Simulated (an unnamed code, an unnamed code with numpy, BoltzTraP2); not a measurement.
## LiTlF2 (invented, alpha-NaFeO2 type): Seebeck coefficient, 900 K against p-type doping, fitted and tested on a withheld row

System: LiTlF2 (invented, alpha-NaFeO2 type), 1 Li, 1 Tl and 2 F in the cell, space group R-3m. Cell as run: a = 6.299, b = 6.299, c = 6.299 Å, angles 29.9, 29.9, 29.9°, 4 atoms. From the study “Carriers in LiTlF2 (invented, alpha-NaFeO2 type)”.

Method: DFT PBEsol, scalar-relativistic, plane waves, PAW (unnamed code). Settings shared by all rows: cutoff 420 eV. Semilocal functionals usually give gaps that are too small, and light masses that are too light along with them. Spin–orbit coupling is left out, which can shift and split bands of the heavier elements. The structure was built on a prototype and is not known to exist; its stability against other structures was not tested.

Boltzmann transport in rigid bands with a constant relaxation time, without phonon drag. Mean of the diagonal.

Results; the value marked ? is withheld:

| p-type doping (cm⁻³) | Seebeck coefficient, 900 K (μV/K) |
| --- | --- |
| 1.000e17 | 360.9 |
| 1.000e18 | 768.8 |
| 3.000e18 | ? |
| 1.000e19 | 582.5 |
| 3.000e19 | 488.0 |
| 1.000e20 | 384.4 |
| 3.000e20 | 290.3 |
| 1.000e21 | 189.0 |

Choose a law, fit it, and give the withheld Seebeck coefficient, 900 K (p-type doping = 3.000e18 cm⁻³).

**Law.** For a non-degenerate semiconductor the Seebeck coefficient moves by (k/e) ln 10 = 198 μV/K for each decade of carriers, a straight line in log10 n. Only rows with |S| over 200 μV/K (a picked bound, near the onset of degeneracy) and past any maximum of |S| are used. In symbols, S = c0 + c1 log10 n, with Seebeck coefficient, 900 K in μV/K.

**Fit.** Least squares on 4 rows: the means are 19.7385 for log10 n and 436.3 for the value; the sums about the means are Sxx = 1.22753 and Sxy = -242.881. So c1 = Sxy/Sxx = -197.862 and c0 = 436.3 − c1 × 19.7385 = 4341.8.

| p-type doping (cm⁻³) | log10 n | computed | fit | computed − fit |
| --- | --- | --- | --- | --- |
| 1.000e19 | 19 | 582.5 | 582.42 | 0.08 |
| 3.000e19 | 19.477 | 488.0 | 488.04 | -0.04 |
| 1.000e20 | 20 | 384.4 | 384.56 | -0.16 |
| 3.000e20 | 20.477 | 290.3 | 290.18 | 0.12 |

The slope is -198 μV/K a decade, 100 % of the non-degenerate 198.

**Prediction.** At p-type doping = 3.000e18 cm⁻³, log10 n = 18.477, so the law predicts 685.90 μV/K. The computed value is 685.0 μV/K, 0.90 below the prediction (0.1 % of it). The row lies beyond the fitted rows, so this is an extrapolation. The miss is 8.3 times the rms residual of the fit, 0.11.

Wall times in the study that this comes from, which may hold more runs than are used here (unnamed code, PBEsol, LiTlF2, 4 atoms, cutoff 420 eV), all on 2 threads of Intel Xeon Platinum 8259CL at 2.50GHz (Skylake/Cascade Lake), shared host:

| run | k-mesh | dense mesh | runs | wall time |
| --- | --- | --- | --- | --- |
| SCF | 6×6×6 | – | 1 | 1.2 s |
| cell relaxation | 6×6×6 | – | 1 | 8.6 s |
| cell relaxation | 12×12×12 | – | 2 | 26 to 30 s each |
| SCF | 12×12×12 | – | 1 | 5 s |
| SCF, dense-mesh levels and bands, from a saved state | 12×12×12 | 18×18×18 | 1 | 17 s |
| SCF and states at listed k-points, from a saved state | 12×12×12 | – | 3 | 6.3 to 7.8 s each |

[Hosts, paths, dates, database ids (printed as entryN), source tags and the programs' standing remarks are cut or masked in the printed files.]
